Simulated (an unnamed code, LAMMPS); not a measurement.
# How settings change the result for glassy 75SiO2-21Na2O-4CoO (mol %) (71 atoms), part 2 of 2

Aim: see how far forces, energy, pressure and gap of glassy 75SiO2-21Na2O-4CoO (mol %) (71 atoms) move when the settings change, and what each change costs. A setting counts as converged where the r.m.s. difference of forces stays under 1 % of the r.m.s. force.

unnamed code; Kohn-Sham DFT, PBE, PAW (set soft_2), plane waves.

The cell: 18 Si, 10 Na, 1 Co and 42 O. The quench rate of 30 K/ps is orders of magnitude faster than experiment. The starting topology of bonds comes from the classical model. Without a Hubbard term or exact exchange, open shells on Co are likely too delocalised.

So far. Step 9 (Γ point alone): Forces differ from the reference by 5.9 meV/Å r.m.s., 0.40 % of their size, within a tolerance of 1 %; the energy by +1.2 meV/atom. The setting is coarser than the default on purpose. Step 10 (Functional PBEsol): Forces differ from the reference by 60 meV/Å r.m.s., 4.1 % of their size; the pressure by -2.5 GPa and the gap by -0.25 eV.

### Step 12. What the reference run shows (continued)

Valence density in the ac plane at fractional y = 0.391, with atoms of Si and Na and O within 0.2 Å of it. It is the smooth field of the valence electrons, not physical close to the nuclei.

Values in units of 1e0 e/Å³, 13 rows by 16 columns, each cell a mean:
```
0.1 0.2 0.4 0.9 0.5 0.2 0.1 0.1 0.2 0.1 0.0 0.0 0.1 0.3 0.8 0.1
0.5 1.0 0.4 0.2 1.3 2.4 0.9 0.3 0.3 0.2 0.1 0.0 0.0 0.0 0.1 0.1
0.5 0.7 0.4 0.3 1.9 4.6 1.6 0.3 0.3 0.2 0.1 0.0 0.0 0.0 0.0 0.1
0.1 0.1 0.1 0.1 0.2 0.4 0.3 0.6 2.1 1.0 0.1 0.0 0.1 2.1 2.6 0.1
0.0 0.0 0.0 0.0 0.0 0.0 0.1 0.5 2.1 1.1 0.1 0.0 0.2 7.3 9.1 0.3
0.2 0.1 0.2 0.3 0.2 0.0 0.0 0.1 0.2 0.1 0.0 0.0 0.0 0.3 0.4 0.2
1.0 0.4 0.4 0.8 0.4 0.1 0.0 0.0 0.0 0.1 0.1 0.0 0.0 0.0 0.1 0.7
0.4 0.3 0.4 0.4 0.2 0.0 0.0 0.1 0.2 0.6 1.0 0.3 0.0 0.0 0.1 0.3
0.1 0.6 2.3 1.3 0.2 0.1 0.3 0.4 0.3 1.2 1.7 0.4 0.0 0.0 0.0 0.0
0.1 0.6 3.1 1.9 0.4 0.8 3.7 2.7 0.5 0.3 0.3 0.1 0.0 0.0 0.0 0.0
0.0 0.1 0.4 0.5 0.3 0.7 2.7 1.8 0.3 0.1 0.1 0.0 0.0 0.0 0.0 0.0
0.0 0.1 0.6 2.3 1.2 0.2 0.2 0.1 0.0 0.0 0.0 0.0 0.0 0.0 0.0 0.0
0.0 0.1 1.3 5.3 2.3 0.2 0.0 0.0 0.0 0.0 0.0 0.0 0.1 0.2 0.3 0.1
```
Columns run along a (9.9 Å), rows up along c (9.9 Å). Atoms in or near the plane, at fractional coordinates: Si at (0.49, 0.82), Si at (0.19, 0.88), Na at (0.87, 0.66), O at (0.33, 0.82), O at (0.22, 0.04), O at (0.42, 0.23).

Mean Löwdin charges: Co +1.19, Na +0.81, O -0.86, Si +1.73 e (they miss 1.0 % of the electrons, so they add up to more than the cell's charge). The cell holds a total moment of -3 μB. Mean Bader charges: Co +1.23, Na +0.88, O -1.65, Si +3.29 e.

### Step 13. Structure statistics

These statistics describe the geometry on which the runs were made.

Density 2.49 g/cm³, 13.77 Å³ an atom.

Pair distribution functions g(r), in bins of 0.2 Å:

```tsv
r (Å)	total	O-O	O-Si	O-Na	O-Co	Si-Si	Si-Na
1.40	0.07	0.00	0.24	0.00	0.00	0.00	0.00
1.60	4.03	0.00	13.45	0.00	0.00	0.00	0.00
1.80	0.21	0.00	0.69	0.00	0.00	0.00	0.00
2.00	0.15	0.00	0.00	0.21	7.10	0.00	0.00
2.20	0.32	0.00	0.00	1.71	1.96	0.00	0.00
2.40	0.61	0.65	0.00	2.27	0.00	0.00	0.00
2.60	2.07	5.05	0.00	1.26	1.40	0.00	0.00
2.80	0.71	1.39	0.06	0.84	0.00	0.00	0.00
3.00	0.68	0.38	0.11	1.03	0.00	2.85	0.93
3.20	0.96	0.44	0.24	0.55	0.00	4.50	3.94
3.40	0.95	0.91	0.89	1.21	1.58	0.00	1.69
3.60	0.77	0.67	0.83	0.93	0.00	0.18	0.67
3.80	1.10	0.92	1.65	0.82	0.00	0.17	1.77
4.00	1.16	0.61	2.34	0.99	0.60	0.14	0.82
4.20	1.29	0.83	2.10	0.78	2.61	1.23	1.09
4.40	0.94	0.80	0.96	1.01	1.44	1.49	0.77
4.60	1.01	0.88	0.83	1.65	1.31	1.50	0.61
4.80	1.12	1.38	0.76	1.41	1.61	1.15	0.93
```

Bonds by pair of elements; cutoffs follow the first minimum of g(r), held within bounds set by covalent radii, and pairs that aren't listed don't count as bonded:

```tsv
pair A-B	cutoff (Å)	bonds	mean length (Å)	spread (Å)	shortest (Å)	B about A	A about B
O-Si	2.12	72	1.61	0.051	1.47	1.71	4
O-Na	2.83	37	2.42	0.177	2.09	0.881	3.7
O-Co	2.38	4	2.02	0.087	1.95	0.095	4
```

How many atoms have how many bonded neighbours:

```tsv
element	mean	2	3	4	5
Co	4	0	0	1	0
Na	3.7	0	4	5	1
O	2.69	22	13	5	2
Si	4	0	0	18	0
```

Bond angles (no mean is given where the spread exceeds 20°):

```tsv
angle	count	mean (°)	spread (°)
O-Si-O	108	109	5.4
O-Na-O	52	-	-
Na-O-Si	45	-	-
Si-O-Si	30	152	11.2
Na-O-Na	25	-	-
```

Oxygen atoms by the number of network formers (Si, P, Ge, B, Al, As, Ga) bound to them:

```tsv
network formers bound to O	O atoms	per cent
0	0	0
1	12	28.6
2	30	71.4
```

Network units: each former by its oxygen neighbours and how many of them bridge to another former:

```tsv
former	O neighbours	bridging O	atoms
Si	4	2	4
Si	4	3	4
Si	4	4	10
```

Bond length by coordination (bonds to H left out):

```tsv
element	coordination	atoms	mean bond length (Å)
Na	3	4	2.44
Na	4	5	2.41
Na	5	1	2.45
O	2	22	1.62
O	3	13	1.96
O	4	5	2.19
O	5	2	2.21
```

Rings of the network by King's shortest-path rule, up to 12 atoms, one path for each pair of neighbours; H, halogens, alkali and alkaline-earth atoms are left out, and the last column divides by all other atoms, bonded or not:

```tsv
ring size (atoms)	rings	per network atom
8	2	0.033
10	6	0.098
12	6	0.098
```

Counting bonds as in the table, all Co atoms have 4, 50 % of Na atoms have 4, 52 % of O atoms have 2 and all Si atoms have 4 bonded neighbours. The O-Si-O angle averages 109° with a spread of 5°. Counting bonds to Si alone, not to Co, 71 % of the oxygens join two of these atoms and 29 % one. The commonest Si unit has 4 oxygens, 4 of them shared with other formers (10 of 18 atoms). Rings of 10 and 12 atoms are the most common (43 % each of those counted); sizes run from 8 to 12, where the search stops.

The surroundings of Na26, which has 5 bonded neighbours where the commonest count for Na is 4, nearest first, numbered as they follow in the input and with coordinates relative to it.

```tsv
atom	x	y	z	distance (Å)	bonds	Löwdin charge (e)	moment (μB)	Fx	Fy	Fz (eV/Å)
Na26	0.00	0.00	0.00	0.00	5	0.78	0.00	-0.42	0.05	0.31
O30	-0.84	0.48	2.12	2.33	3	-0.96	0.00	-0.09	-0.80	0.17
O66	2.30	0.38	0.26	2.35	5	-0.94	-0.06	-2.27	0.10	-0.48
O43	-0.40	1.58	-1.82	2.44	4	-0.99	0.00	3.50	-1.61	0.23
O52	1.11	-1.83	-1.25	2.48	4	-0.99	0.00	0.77	3.15	-1.37
O36	-1.10	-2.39	0.19	2.64	3	-0.83	0.00	-0.39	0.83	-0.32
Na24	1.65	-1.72	1.70	2.92	4	0.83	0.00	-0.07	-0.15	-0.26
Na22	0.12	-0.34	-2.99	3.01	3	0.80	0.00	-0.51	-0.75	-0.25
Na20	1.97	1.29	-1.95	3.05	4	0.78	0.00	0.66	-0.09	0.27
Si18	0.19	-2.99	-0.80	3.10	4	1.62	0.00	0.41	-1.54	3.51
```

The column of bonds counts only the pairs O-Si within 2.12 Å, O-Na within 2.83 Å, O-Co within 2.38 Å; other neighbours, such as metal atoms beside each other in a compound, aren't counted, and periodic images can show an atom twice.

### Step 14. Summary of results

```
free energy per atom                             : -779.3403 eV/atom
pressure                                         : 6.948 GPa
r.m.s. force component                           : 1.471 eV/Å
gap (highest filled to lowest empty level) : 0.8371 eV
wall time of the 8 DFT runs                      : 14 min
```

In words: No finished run tests a higher cutoff or a denser k-mesh on its own, so convergence there is open. Of the numerical variants, Γ point alone (0.40 %) stays within 1 % of the reference; cutoff 250 eV (9.5 %) and cutoff 200 eV (23 %) lie over 1 %. Among the changes of functional, dispersion, potentials or spin set against this reference, functional LDA moves the forces most, by 168 meV/Å r.m.s. (11 %).

The highest filled and lowest empty levels differ by 0.837 eV (on the run's k-points); a semilocal functional tends to put such gaps too low. In a disordered cell it changes from sample to sample, and tail or defect levels can set it. The cell holds a total moment of -3 μB. Counting bonds as in the table, all Co atoms have 4, 50 % of Na atoms have 4, 52 % of O atoms have 2 and all Si atoms have 4 bonded neighbours.

Caveats: The force components of 1.5 eV/Å r.m.s. come partly from thermal motion and partly from the difference between the classical potential and DFT. The run was spin polarised, started with a moment on one atom, ending at -3.0 μB in the cell; that starting order needn't be the real material's, and it bears on forces, charges and levels. With open d shells in the cell, the gap can be one between d levels of these ions, not the gap of the host. The pressure of 6.9 GPa is that of one thermal frame, in which the classical model's bond lengths enter as well as the volume, without the kinetic term.

Measured cost of this study's runs, whether or not they are used above (Na10CoSi18O42, 71 atoms), on shared hosts:

| program | run | level | k-mesh | cutoff | hardware | wall time |
| --- | --- | --- | --- | --- | --- | --- |
| unnamed code | SCF and DOS | PBE, spin-polarised | 2×2×2 | 420 eV | 8 threads of Arm Neoverse V2 | 3.4 min |
| unnamed code | SCF and DOS (altered settings) | PBE, spin-polarised | 2×2×2 | 200 eV | 8 threads of Arm Neoverse V2 | 52 s |
| unnamed code | SCF and DOS | LDA, spin-polarised | 2×2×2 | 420 eV | 8 threads of Arm Neoverse V2 | 2.1 min |
| unnamed code | SCF and DOS | PBE+D3(BJ), spin-polarised | 2×2×2 | 420 eV | 8 threads of Arm Neoverse V2 | 2 min |
| unnamed code | SCF and DOS (altered settings) | PBE, spin-polarised | 2×2×2 | 250 eV | 8 threads of Arm Neoverse V2 | 71 s |
| unnamed code | SCF and DOS | BLYP, spin-polarised | 2×2×2 | 420 eV | 8 threads of Arm Neoverse V2 | 2 min |
| unnamed code | SCF and DOS (altered settings) | PBE, spin-polarised | 1×1×1 | 420 eV | 8 threads of Arm Neoverse V2 | 15 s |
| unnamed code | SCF and DOS | PBEsol, spin-polarised | 2×2×2 | 420 eV | 8 threads of Arm Neoverse V2 | 2 min |

[Logs are printed without paths, hosts, clocks, repeated set-up lines and the standing remarks that a program may print on its own settings, such as how far it seeks lower states.]

[Hosts, paths, dates, database ids (printed as entryN), source tags and the programs' standing remarks are cut or masked in the printed files.]
